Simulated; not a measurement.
# 1T-PtSe2 bilayer, AA: dipole of the cell against applied field, fitted and tested on a withheld row

System: 1T-PtSe2 bilayer, AA, 4 Se and 2 Pt in the cell. Cell as run: a = 3.705, b = 3.705, c = 26.098 Å, angles 90.0, 90.0, 120.0°, 6 atoms. From the study “1T-PtSe2 bilayer (AA) in a perpendicular field”.

Method: plane-wave DFT, r2SCAN-D4, built-in PAW; response to a field along the normal, atoms held. Semilocal functionals give gaps that are too small, and excitons are not included. Spin-orbit coupling is left out, which matters for the bands of elements this heavy.

Computed values, one withheld:

```
applied field (V/Å)  dipole of the cell (e·Å)
              -0.25                   -0.1625
              -0.03                   -0.0195
                  0                    0.0000
               0.03                    0.0195
               0.15                         ?
               0.25                    0.1625
```

**Question.** Fit the rows given and predict the dipole of the cell at applied field = 0.15 V/Å.

**Law.** In a weak field the induced dipole is proportional to the field, so the points should lie on a straight line whose intercept is the permanent dipole. In symbols, p = c0 + c1 F, with dipole of the cell in e·Å.

**Fit.** Least squares on 5 rows: the means are 0 for F and 0 for the value; the sums about the means are Sxx = 0.1268 and Sxy = 0.08242. So c1 = Sxy/Sxx = 0.65 and c0 = 0 − c1 × 0 = 0.

```
applied field (V/Å)  computed       fit  computed − fit
              -0.25   -0.1625  -0.16250         0.00000
              -0.03   -0.0195  -0.01950         0.00000
                  0    0.0000   0.00000         0.00000
               0.03    0.0195   0.01950         0.00000
               0.25    0.1625   0.16250         0.00000
```

The slope, 0.65 e Å²/V, is the response of the cell; times 14.40 eV Å it is a polarisability volume α of 9.36 Å³. Over the cell's area of 11.89 Å², 4πα/A = 9.89 Å, which in a slab model is d (1 − 1/ε).

**Prediction.** At applied field = 0.15 V/Å the law predicts 0.09750 e·Å. The computed value is 0.0975 e·Å, within one unit of its last digit of the prediction. The row lies between fitted rows, so this is an interpolation. The miss is of the size of the rounding of the printed values.

Measured cost of this study's runs, whether or not they are used above (r2SCAN-D4, PtSe2, 6 atoms, k-mesh 12×12×1, cutoff 500 eV), all on 8 threads of Arm Neoverse V1, shared host:

| run | runs | wall time |
| --- | --- | --- |
| SCF, bands and DOS | 2 | 33 to 34 s each |
| SCF and bands | 4 | 25 to 28 s each |

[Logs are printed without paths, hosts, clocks, repeated set-up lines and the standing remarks that a program may print on its own settings, such as how far it seeks lower states.]

[Hosts, paths, dates, database ids (printed as entryN), source tags and the programs' standing remarks are cut or masked in the printed files.]

[Maps of the electrostatic potential energy from the program leave out the sawtooth potential of an applied field or a dipole correction, so their vacuum need not be flat; planar profiles and work functions include it.]
